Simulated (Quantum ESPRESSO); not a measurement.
# 1T-PtSe2, 2 layers, AA stacking, stepped through the field along the normal, part 3 of 4

What law, if any, do the results for 1T-PtSe2, 2 layers, AA stacking follow against the field along the normal?

Quantum ESPRESSO 7.5; plane-wave DFT, PBE, GBRV ultrasoft pseudopotentials.

So far. Step 2 (Relaxing cell and ions of the reference):  The last row is no step: it is a fresh SCF in the final cell with a new plane-wave basis, +0 meV from the row before.

## Step 5: Band structure, 0 V/Å

Bands along a path place the edges.

File m0.bands.in:

```
&control
  prefix = 'm0.bands'
  outdir = './out'
  pseudo_dir = './pseudo'
  calculation = 'bands'
  tefield = .true.
  dipfield = .true.
/
&system
  ibrav = 0
  nat = 6
  ntyp = 2
  ecutwfc = 40
  ecutrho = 200
  occupations = 'smearing'
  smearing = 'fd'
  degauss = 0.002
  edir = 3
  emaxpos = 0.97
  eopreg = 0.04
  eamp = 0.0
  nbnd = 34
/
&electrons
  conv_thr = 1e-07
  mixing_beta = 0.4
  electron_maxstep = 120
  mixing_mode = 'local-TF'
/
ATOMIC_SPECIES
  Se  78.9710  se_pbe_v1.uspp.F.UPF
  Pt  195.0840  pt_pbe_v1.4.uspp.F.UPF
CELL_PARAMETERS angstrom
  3.73643478600000 0.00000000000000 0.00000000000000
  -1.86821739300000 3.23584744400000 0.00000000000000
  0.00000000000000 0.00000000000000 24.73543559100000
ATOMIC_POSITIONS crystal
  Se  0.666666666700 0.333333333300 0.346494557100
  Pt  0.000000000000 0.000000000000 0.399834683400
  Se  0.333333333300 0.666666666700 0.451878771700
  Se  0.666666666700 0.333333333300 0.548121228300
  Pt  0.000000000000 0.000000000000 0.600165316600
  Se  0.333333333300 0.666666666700 0.653505442900
K_POINTS crystal_b
4
  0.0000000000 0.0000000000 0.0000000000 10
  0.5000000000 0.0000000000 0.0000000000 10
  0.3333333333 0.3333333333 0.0000000000 10
  0.0000000000 0.0000000000 0.0000000000 1
```

Launch:

```console
$ cp -r out/m0.scf.save out/m0.bands.save
$ cp out/m0.scf.xml out/m0.bands.xml
$ OMP_NUM_THREADS=1 mpirun -n 4 pw.x -nk 4 -in m0.bands.in > m0.bands.out
```

The log of the run:

```text
[banner, memory and clock lines left out]
Program PWSCF v.7.5 starts

          URL

     Presently no symmetry can be used with electric field

     Atomic positions and unit cell read from directory:
     ./out/m0.bands.save/

     G-vector sticks info

     bravais-lattice index     =            0
     lattice parameter (alat)  =       7.0608  a.u.
     unit-cell volume          =    2018.1880 (a.u.)^3
     number of atoms/cell      =            6
     number of atomic types    =            2
     number of electrons       =        56.00
     number of Kohn-Sham states=           34
     kinetic-energy cutoff     =      40.0000  Ry
     charge density cutoff     =     200.0000  Ry
     Exchange-correlation=  SLA  PW   PBX  PBC
                           (   1   4   3   4   0   0   0)

     celldm(1)=   7.060838  celldm(2)=   0.000000  celldm(3)=   0.000000
     celldm(4)=   0.000000  celldm(5)=   0.000000  celldm(6)=   0.000000

     crystal axes: (cart. coord. in units of alat)
               a(1) = (   1.000000   0.000000   0.000000 )
               a(2) = (  -0.500000   0.866025   0.000000 )
               a(3) = (   0.000000   0.000000   6.620064 )

     reciprocal axes: (cart. coord. in units 2 pi/alat)
               b(1) = (  1.000000  0.577350 -0.000000 )
               b(2) = (  0.000000  1.154701  0.000000 )
               b(3) = (  0.000000 -0.000000  0.151056 )

     PseudoPot. # 1 for Se read from file:
     ./pseudo/se_pbe_v1.uspp.F.UPF
     Pseudo is Ultrasoft + core correction, Zval =  6.0
     Generated by new atomic code, or converted to UPF format
     Using radial grid of  877 points,  6 beta functions with:
                l(1) =   0
                l(2) =   0
                l(3) =   1
                l(4) =   1
                l(5) =   2
                l(6) =   2
     Q(r) pseudized with  8 coefficients,  rinner =    1.300   1.300   1.300
                                                       1.300   1.300

     PseudoPot. # 2 for Pt read from file:
     ./pseudo/pt_pbe_v1.4.uspp.F.UPF
     Pseudo is Ultrasoft + core correction, Zval = 16.0
     Generated by new atomic code, or converted to UPF format
     Using radial grid of  985 points,  6 beta functions with:
                l(1) =   0
                l(2) =   0
                l(3) =   1
                l(4) =   1
                l(5) =   2
                l(6) =   2
     Q(r) pseudized with  8 coefficients,  rinner =    1.300   1.300   1.300
                                                       1.300   1.300

     atomic species   valence    mass     pseudopotential
     Se                6.00    78.97100     Se( 1.00)
     Pt               16.00   195.08400     Pt( 1.00)

     No symmetry found

   Cartesian axes

     site n.     atom                  positions (alat units)
         1        Se     tau(   1) = (   0.5000000   0.2886751   2.2938160  )
         2        Pt     tau(   2) = (   0.0000000   0.0000000   2.6469310  )
         3        Se     tau(   3) = (  -0.0000000   0.5773503   2.9914662  )
         4        Se     tau(   4) = (   0.5000000   0.2886751   3.6285973  )
         5        Pt     tau(   5) = (   0.0000000   0.0000000   3.9731325  )
         6        Se     tau(   6) = (  -0.0000000   0.5773503   4.3262475  )

     number of k points=    31  Fermi-Dirac smearing, width (Ry)=  0.0020
                       cart. coord. in units 2pi/alat
        k(    1) = (   0.0000000   0.0000000   0.0000000), wk =   0.0645161
        k(    2) = (   0.0500000   0.0288675   0.0000000), wk =   0.0645161
        k(    3) = (   0.1000000   0.0577350   0.0000000), wk =   0.0645161
        k(    4) = (   0.1500000   0.0866025   0.0000000), wk =   0.0645161
        k(    5) = (   0.2000000   0.1154701   0.0000000), wk =   0.0645161
        k(    6) = (   0.2500000   0.1443376   0.0000000), wk =   0.0645161
        k(    7) = (   0.3000000   0.1732051   0.0000000), wk =   0.0645161
        k(    8) = (   0.3500000   0.2020726   0.0000000), wk =   0.0645161
        k(    9) = (   0.4000000   0.2309401   0.0000000), wk =   0.0645161
        k(   10) = (   0.4500000   0.2598076   0.0000000), wk =   0.0645161
        k(   11) = (   0.5000000   0.2886751   0.0000000), wk =   0.0645161
        k(   12) = (   0.4833333   0.3175426   0.0000000), wk =   0.0645161
        k(   13) = (   0.4666667   0.3464102   0.0000000), wk =   0.0645161
        k(   14) = (   0.4500000   0.3752777   0.0000000), wk =   0.0645161
        k(   15) = (   0.4333333   0.4041452   0.0000000), wk =   0.0645161
        k(   16) = (   0.4166667   0.4330127   0.0000000), wk =   0.0645161
        k(   17) = (   0.4000000   0.4618802   0.0000000), wk =   0.0645161
        k(   18) = (   0.3833333   0.4907477   0.0000000), wk =   0.0645161
        k(   19) = (   0.3666667   0.5196152   0.0000000), wk =   0.0645161
        k(   20) = (   0.3500000   0.5484828   0.0000000), wk =   0.0645161
        k(   21) = (   0.3333333   0.5773503   0.0000000), wk =   0.0645161
        k(   22) = (   0.3000000   0.5196152   0.0000000), wk =   0.0645161
        k(   23) = (   0.2666667   0.4618802   0.0000000), wk =   0.0645161
        k(   24) = (   0.2333333   0.4041452   0.0000000), wk =   0.0645161
        k(   25) = (   0.2000000   0.3464102   0.0000000), wk =   0.0645161
        k(   26) = (   0.1666667   0.2886751   0.0000000), wk =   0.0645161
        k(   27) = (   0.1333333   0.2309401   0.0000000), wk =   0.0645161
        k(   28) = (   0.1000000   0.1732051   0.0000000), wk =   0.0645161
        k(   29) = (   0.0666667   0.1154701   0.0000000), wk =   0.0645161
        k(   30) = (   0.0333333   0.0577350   0.0000000), wk =   0.0645161
        k(   31) = (   0.0000000   0.0000000   0.0000000), wk =   0.0645161

     Dense  grid:    96319 G-vectors     FFT dimensions: (  32,  32, 216)

     Smooth grid:    69003 G-vectors     FFT dimensions: (  30,  30, 192)

     The potential is recalculated from file :
     ./out/m0.bands.save/charge-density

     negative rho (up, down):  3.389E-01 0.000E+00

     Adding external electric field

     Computed dipole along edir(3) :
        Dipole               -0.0000 Ry au,         -0.0001 Debye
        Dipole field         -0.0000 Ry au,

        Potential amp.        0.0000 Ry
        Total length         44.8735 bohr

     Starting wfcs are   40 randomized atomic wfcs

     Band Structure Calculation
     Davidson diagonalization with overlap

     ethr =  1.79E-10,  avg # of iterations = 51.7

     End of band structure calculation

          k = 0.0000 0.0000 0.0000 (  8645 PWs)   bands (ev):

   -52.0147 -52.0147 -52.0146 -52.0146 -51.9532 -51.9530 -13.6582 -13.1897
[...]
-52.0260 -52.0258 -52.0175 -52.0173 -51.9514 -51.9513 -12.1664 -11.8784
   -11.6924 -11.6365  -5.5765  -5.4002  -4.0386  -3.8832  -3.8471  -3.2639
    -3.1034  -2.5254  -1.7688  -1.6124  -1.6033  -1.5787  -1.4495  -1.4236
    -1.2495  -1.0915  -0.9871  -0.0411   2.7358   2.9580   3.2985   3.7588
     5.6098   5.8511

          k = 0.4833 0.3175 0.0000 (  8632 PWs)   bands (ev):

   -52.0259 -52.0258 -52.0176 -52.0174 -51.9515 -51.9513 -12.1621 -11.8754
   -11.6907 -11.6368  -5.5641  -5.3914  -4.0713  -3.8965  -3.8069  -3.2566
    -3.0997  -2.5305  -1.7859  -1.7190  -1.6138  -1.5998  -1.5357  -1.4456
    -1.2286  -1.0618  -0.8198  -0.0321   2.7051   2.9538   3.2874   3.7123
     5.6465   5.8978

          k = 0.4667 0.3464 0.0000 (  8650 PWs)   bands (ev):

   -52.0258 -52.0257 -52.0178 -52.0177 -51.9515 -51.9513 -12.1496 -11.8668
   -11.6857 -11.6377  -5.5267  -5.3653  -4.1329  -3.9320  -3.7234  -3.2395
    -3.0898  -2.5481  -2.0305  -1.8570  -1.6214  -1.6091  -1.5535  -1.5510
    -1.2402  -0.8465  -0.6339  -0.0057   2.6285   2.9407   3.2274   3.6151
     5.7549   6.0157

          k = 0.4500 0.3753 0.0000 (  8644 PWs)   bands (ev):

   -52.0256 -52.0255 -52.0182 -52.0180 -51.9514 -51.9513 -12.1294 -11.8542
   -11.6776 -11.6385  -5.4648  -5.3227  -4.1955  -3.9804  -3.6270  -3.2252
    -3.0781  -2.5830  -2.3506  -2.0417  -1.6391  -1.6347  -1.5792  -1.5706
    -1.1539  -0.6937  -0.4812   0.0334   2.5392   2.9203   3.0674   3.5511
     5.9311   6.1515

          k = 0.4333 0.4041 0.0000 (  8647 PWs)   bands (ev):

   -52.0254 -52.0252 -52.0187 -52.0185 -51.9514 -51.9513 -12.1025 -11.8398
   -11.6666 -11.6383  -5.3790  -5.2649  -4.2521  -4.0326  -3.5342  -3.2351
    -3.0789  -2.6387  -2.6332  -2.2674  -1.6548  -1.6469  -1.5957  -1.5527
    -1.0369  -0.6099  -0.3655   0.0731   2.4645   2.8322   2.8986   3.5266
     6.1666   6.2544

          k = 0.4167 0.4330 0.0000 (  8641 PWs)   bands (ev):

   -52.0250 -52.0249 -52.0192 -52.0191 -51.9514 -51.9512 -12.0701 -11.8270
   -11.6533 -11.6358  -5.2702  -5.1940  -4.3011  -4.0818  -3.4866  -3.3053
    -3.1172  -2.8023  -2.7070  -2.4447  -1.6823  -1.6706  -1.6341  -1.4786
    -0.9076  -0.5821  -0.2863   0.0995   2.4106   2.5823   2.8879   3.5072
     6.3024   6.4464

          k = 0.4000 0.4619 0.0000 (  8659 PWs)   bands (ev):

   -52.0246 -52.0245 -52.0199 -52.0198 -51.9513 -51.9512 -12.0339 -11.8197
   -11.6386 -11.6297  -5.1397  -5.1134  -4.3432  -4.1240  -3.5822  -3.4651
    -3.1113  -2.8334  -2.7528  -2.5545  -1.7163  -1.7045  -1.6920  -1.3819
    -0.7768  -0.5873  -0.2416   0.1053   2.3570   2.3622   2.9045   3.4762
     6.3016   6.7479

          k = 0.3833 0.4907 0.0000 (  8669 PWs)   bands (ev):

   -52.0242 -52.0241 -52.0206 -52.0205 -51.9513 -51.9512 -11.9953 -11.8206
   -11.6238 -11.6202  -5.0287  -4.9894  -4.3811  -4.1587  -3.7711  -3.6863
    -3.0212  -2.8083  -2.7605  -2.6237  -1.7773  -1.7512  -1.7419  -1.2818
    -0.6551  -0.6005  -0.2261   0.0886   2.1826   2.3017   2.9568   3.4294
     6.2727   7.0410

          k = 0.3667 0.5196 0.0000 (  8657 PWs)   bands (ev):

   -52.0237 -52.0236 -52.0213 -52.0212 -51.9513 -51.9511 -11.9560 -11.8308
   -11.6105 -11.6096  -4.9490  -4.8222  -4.4197  -4.1946  -3.9428  -3.9115
    -2.9127  -2.7641  -2.7519  -2.6686  -1.8800  -1.7874  -1.7776  -1.1942
    -0.6019  -0.5601  -0.2223   0.0477   2.0758   2.2273   3.0370   3.3677
     6.2375   7.2871

          k = 0.3500 0.5485 0.0000 (  8667 PWs)   bands (ev):

   -52.0232 -52.0230 -52.0220 -52.0219 -51.9513 -51.9511 -11.9172 -11.8507
   -11.6011 -11.6009  -4.8898  -4.6430  -4.4603  -4.2809  -4.0604  -4.0515
    -2.8255  -2.7559  -2.7115  -2.6853  -1.9799  -1.8152  -1.8051  -1.1338
    -0.5829  -0.5222  -0.1908  -0.0191   2.0429   2.1488   3.1285   3.2946
     6.2111   7.4441

          k = 0.3333 0.5774 0.0000 (  8709 PWs)   bands (ev):

   -52.0227 -52.0226 -52.0226 -52.0224 -51.9513 -51.9511 -11.8806 -11.8805
   -11.5977 -11.5974  -4.8688  -4.4867  -4.4867  -4.4159  -4.0887  -4.0885
    -2.7793  -2.7792  -2.6826  -2.6825  -2.0265  -1.8264  -1.8161  -1.1125
    -0.5460  -0.5460  -0.1099  -0.1098   2.0777   2.0778   3.2153   3.2154
     6.2016   7.4925

          k = 0.3000 0.5196 0.0000 (  8653 PWs)   bands (ev):

   -52.0235 -52.0234 -52.0214 -52.0213 -51.9513 -51.9512 -11.9750 -11.8233
   -11.6128 -11.6107  -4.8974  -4.7440  -4.4751  -4.1409  -4.0243  -3.9732
    -2.8377  -2.8367  -2.7705  -2.6983  -1.8384  -1.7686  -1.7607  -1.1779
    -0.6444  -0.5171  -0.2620   0.1221   1.9862   2.2830   3.0700   3.3247
     6.2375   7.3895

          k = 0.2667 0.4619 0.0000 (  8643 PWs)   bands (ev):

   -52.0239 -52.0238 -52.0202 -52.0201 -51.9514 -51.9513 -12.1275 -11.8372
   -11.6443 -11.6238  -4.8668  -4.8471  -4.4709  -4.0315  -3.9141  -3.7014
    -3.0418  -2.9162  -2.8583  -2.7231  -1.6104  -1.6096  -1.4689  -1.2641
    -0.7105  -0.7056  -0.1474   0.3696   1.9745   2.4949   3.0344   3.2852
     6.3241   7.2414

          k = 0.2333 0.4041 0.0000 (  8623 PWs)   bands (ev):

   -52.0236 -52.0235 -52.0190 -52.0189 -51.9516 -51.9514 -12.3416 -11.9751
   -11.6836 -11.5803  -4.8092  -4.6898  -4.4819  -3.9937  -3.8631  -3.5594
    -3.1793  -2.9918  -2.9496  -2.6932  -1.5169  -1.4859  -1.2322  -1.0766
    -0.7049  -0.5912   0.0261   0.5920   2.0404   2.5317   3.0656   3.1978
     6.4327   7.1364

          k = 0.2000 0.3464 0.0000 (  8597 PWs)   bands (ev):

   -52.0227 -52.0225 -52.0179 -52.0178 -51.9518 -51.9517 -12.5992 -12.1891
   -11.7204 -11.5139  -4.6840  -4.6138  -4.2814  -4.0388  -3.8900  -3.5620
    -3.2876  -2.9872  -2.9528  -2.6693  -1.5753  -1.5038  -0.9798  -0.6609
    -0.3877  -0.2332   0.1765   0.7735   2.1793   2.5098   2.7159   3.3721
     6.5682   7.0693

          k = 0.1667 0.2887 0.0000 (  8605 PWs)   bands (ev):

   -52.0212 -52.0211 -52.0170 -52.0168 -51.9521 -51.9520 -12.8710 -12.4337
   -11.7534 -11.4438  -4.7617  -4.3999  -4.1256  -4.1094  -3.9458  -3.5942
    -3.2671  -2.8986  -2.8479  -2.6863  -1.5974  -1.5241  -0.5686  -0.2922
     0.0403   0.1846   0.2752   0.9372   2.2145   2.5280   2.5532   3.4143
     6.7044   6.8738

          k = 0.1333 0.2309 0.0000 (  8575 PWs)   bands (ev):

   -52.0194 -52.0193 -52.0162 -52.0160 -51.9524 -51.9523 -13.1286 -12.6752
   -11.7830 -11.3772  -4.8157  -4.3590  -4.1903  -4.1707  -4.0566  -3.5798
    -2.9429  -2.7823  -2.6719  -2.6118  -1.5235  -1.4737  -0.1024  -0.0964
     0.3152   0.4459   0.4629   1.1534   2.0337   2.7276   2.7867   3.3169
     6.4369   6.5099

          k = 0.1000 0.1732 0.0000 (  8573 PWs)   bands (ev):

   -52.0176 -52.0175 -52.0155 -52.0154 -51.9527 -51.9525 -13.3495 -12.8875
   -11.8088 -11.3196  -4.8444  -4.4103  -4.3111  -4.2346  -4.2111  -3.6310
    -2.5779  -2.5582  -2.4548  -2.4434  -1.3330  -1.3133  -0.1041   0.2429
     0.3469   0.5644   0.6412   1.4281   2.2476   2.8978   3.0872   3.2763
     6.0851   6.1974

          k = 0.0667 0.1155 0.0000 (  8575 PWs)   bands (ev):

   -52.0161 -52.0160 -52.0151 -52.0149 -51.9529 -51.9528 -13.5177 -13.0514
   -11.8293 -11.2751  -4.8735  -4.4401  -4.3893  -4.3300  -4.3142  -3.7552
    -2.3430  -2.3229  -2.2769  -2.2569  -1.0600  -0.9995  -0.2400   0.3286
     0.3983   0.6447   0.6797   1.6469   2.7906   2.8610   3.3429   3.5564
     5.7649   5.9419

          k = 0.0333 0.0577 0.0000 (  8581 PWs)   bands (ev):

   -52.0151 -52.0149 -52.0148 -52.0147 -51.9531 -51.9529 -13.6226 -13.1546
   -11.8427 -11.2470  -4.9102  -4.4413  -4.4182  -4.3910  -4.3734  -3.8667
    -2.1989  -2.1860  -2.1672  -2.1548  -0.8937  -0.6239  -0.3069   0.3620
     0.4233   0.6825   0.7264   1.5333   3.1070   3.2342   3.6222   3.7833
     5.4814   5.7458

          k = 0.0000 0.0000 0.0000 (  8645 PWs)   bands (ev):

   -52.0147 -52.0147 -52.0146 -52.0146 -51.9532 -51.9530 -13.6582 -13.1897
   -11.8473 -11.2375  -4.9276  -4.4355  -4.4355  -4.3957  -4.3957  -3.9112
    -2.1468  -2.1468  -2.1269  -2.1269  -0.8748  -0.4513  -0.2948   0.4217
     0.4217   0.7278   0.7278   1.3688   3.3290   3.3290   3.8438   3.8438
     5.3543   5.6175

     XML data file, pseudopotentials, collected wavefunctions

                                        0.00s GPU  (     497 calls)
```

Run time: 62 s. Hardware: 4 MPI ranks of Arm Neoverse V1, shared host; peak memory 0.46 GiB.

This step gave:

| Quantity | Value |
| --- | --- |
| valence top, on the run's zero | 1.647 eV |
| gap by band count | 0.2283 eV |

Band numbers count within the set of bands kept for display. Electronic bands along the path, in eV, zero at the highest filled level of the SCF mesh; v1 is the highest filled band, c1 the lowest empty one:

```
  point     v4     v3     v2     v1    c1    c2    c3    c4
      Γ  -1.20  -0.89  -0.89  -0.25  1.71  1.71  2.22  2.22
halfway  -1.57  -1.32  -1.19  -0.71  0.25  1.24  1.37  1.92
      M  -2.87  -2.71  -2.61  -1.66  1.11  1.34  1.68  2.14
halfway  -2.53  -2.20  -1.91  -1.52  0.79  0.96  1.27  1.89
      K  -2.17  -2.17  -1.73  -1.73  0.46  0.46  1.59  1.59
halfway  -1.58  -1.44  -1.35  -0.68  0.59  0.91  0.93  1.79
      Γ  -1.20  -0.89  -0.89  -0.25  1.71  1.71  2.22  2.22
```

Along this path the valence top lies between K and Γ and the conduction bottom between Γ and M.

## Step 6: SCF with pw.x, 0.05 V/Å

File m1.scf.in:

```
&control
  prefix = 'm1.scf'
  outdir = './out'
  pseudo_dir = './pseudo'
  calculation = 'scf'
  tprnfor = .true.
  tefield = .true.
  dipfield = .true.
/
&system
  ibrav = 0
  nat = 6
  ntyp = 2
  ecutwfc = 40
  ecutrho = 200
  occupations = 'smearing'
  smearing = 'fd'
  degauss = 0.002
  edir = 3
  emaxpos = 0.97
  eopreg = 0.04
  eamp = 0.00097235
  nbnd = 34
/
&electrons
  conv_thr = 1e-09
  mixing_beta = 0.4
  electron_maxstep = 120
  mixing_mode = 'plain'
  startingpot = 'file'
/
ATOMIC_SPECIES
  Se  78.9710  se_pbe_v1.uspp.F.UPF
  Pt  195.0840  pt_pbe_v1.4.uspp.F.UPF
CELL_PARAMETERS angstrom
  3.73643478600000 0.00000000000000 0.00000000000000
  -1.86821739300000 3.23584744400000 0.00000000000000
  0.00000000000000 0.00000000000000 24.73543559100000
ATOMIC_POSITIONS crystal
  Se  0.666666666700 0.333333333300 0.346494557100
  Pt  0.000000000000 0.000000000000 0.399834683400
  Se  0.333333333300 0.666666666700 0.451878771700
  Se  0.666666666700 0.333333333300 0.548121228300
  Pt  0.000000000000 0.000000000000 0.600165316600
  Se  0.333333333300 0.666666666700 0.653505442900
K_POINTS automatic
  12 12 1 0 0 0
```

Launch:

```console
$ cp -r out/m0.scf.save out/m1.scf.save
$ OMP_NUM_THREADS=1 mpirun -n 4 pw.x -nk 4 -in m1.scf.in > m1.scf.out
```

The log of the run:

```text
[banner, memory and clock lines left out]
Program PWSCF v.7.5 starts
[...]
number of electrons       =        56.00
     number of Kohn-Sham states=           34
     kinetic-energy cutoff     =      40.0000  Ry
     charge density cutoff     =     200.0000  Ry
[...]
number of k points=    74  Fermi-Dirac smearing, width (Ry)=  0.0020
[...]
Dense  grid:    96319 G-vectors     FFT dimensions: (  32,  32, 216)
[...]
The initial density is read from file :
[...]
negative rho (up, down):  3.389E-01 0.000E+00
[...]
Starting wfcs are   40 randomized atomic wfcs
[...]
negative rho (up, down):  3.389E-01 0.000E+00
[...]
estimated scf accuracy    <       0.02110571 Ry
[...]
negative rho (up, down):  3.390E-01 0.000E+00
[...]
estimated scf accuracy    <       2.23522248 Ry
[...]
negative rho (up, down):  3.389E-01 0.000E+00
[...]
estimated scf accuracy    <       0.00203482 Ry
[...]
negative rho (up, down):  3.389E-01 0.000E+00
[...]
estimated scf accuracy    <       0.00079646 Ry
[...]
negative rho (up, down):  3.389E-01 0.000E+00
[...]
estimated scf accuracy    <       0.00048079 Ry
[...]
negative rho (up, down):  3.389E-01 0.000E+00
[...]
estimated scf accuracy    <       0.00031128 Ry
[...]
negative rho (up, down):  3.389E-01 0.000E+00
[...]
estimated scf accuracy    <       0.00009275 Ry
[...]
negative rho (up, down):  3.389E-01 0.000E+00
[...]
estimated scf accuracy    <       0.00002948 Ry
[...]
negative rho (up, down):  3.389E-01 0.000E+00
[...]
estimated scf accuracy    <       0.00000940 Ry
[...]
negative rho (up, down):  3.389E-01 0.000E+00
[...]
estimated scf accuracy    <       0.00000230 Ry
[...]
negative rho (up, down):  3.389E-01 0.000E+00
[...]
estimated scf accuracy    <          4.5E-09 Ry
[...]
negative rho (up, down):  3.389E-01 0.000E+00
[...]
Computed dipole along edir(3) :
        Dipole                0.0612 Ry au,          0.1555 Debye
        Dipole field          0.0004 Ry au,
        E field amplitude [Ha a.u.]:  9.7235E-04
        Potential amp.        0.0531 Ry
        Total length         44.8735 bohr
[...]
the Fermi energy is     1.7567 ev
!    total energy              =    -595.96569513 Ry
     estimated scf accuracy    <          9.8E-10 Ry
     smearing contrib. (-TS)   =      -0.00001947 Ry
     internal energy E=F+TS    =    -595.96567566 Ry
[...]
one-electron contribution =   -2951.20713143 Ry
     hartree contribution      =    1487.14310603 Ry
     xc contribution           =    -232.56317580 Ry
     ewald contribution        =    1100.66162120 Ry
     electric field correction =      -0.00009566 Ry
     convergence has been achieved in  12 iterations
     negative rho (up, down):  3.389E-01 0.000E+00
[...]
Total force =     0.008832     Total SCF correction =     0.000061
[...]
```

Wall time 3 min (4 MPI ranks); peak memory 0.96 GiB.

Numbers from this step:

| Quantity | Value |
| --- | --- |
| free energy | -8108.5264 eV |
| energy at zero smearing | -8108.5262 eV |
| Fermi energy | 1.757 eV |
| dipole along the normal | 0.03237 e·Å |
| valence top, on the run's zero | 1.628 eV |
| conduction bottom, on the run's zero | 1.882 eV |
| gap by band count | 0.2539 eV |

[end of part 3 of 4]

[Logs are printed without paths, hosts, clocks, repeated set-up lines and the standing remarks that a program may print on its own settings, such as how far it seeks lower states.]

[Hosts, paths, dates, database ids (printed as entryN), source tags and the programs' standing remarks are cut or masked in the printed files.]

[Maps of the electrostatic potential energy from the unnamed code leave out the sawtooth potential of an applied field or a dipole correction, so their vacuum need not be flat; planar profiles and work functions include it.]
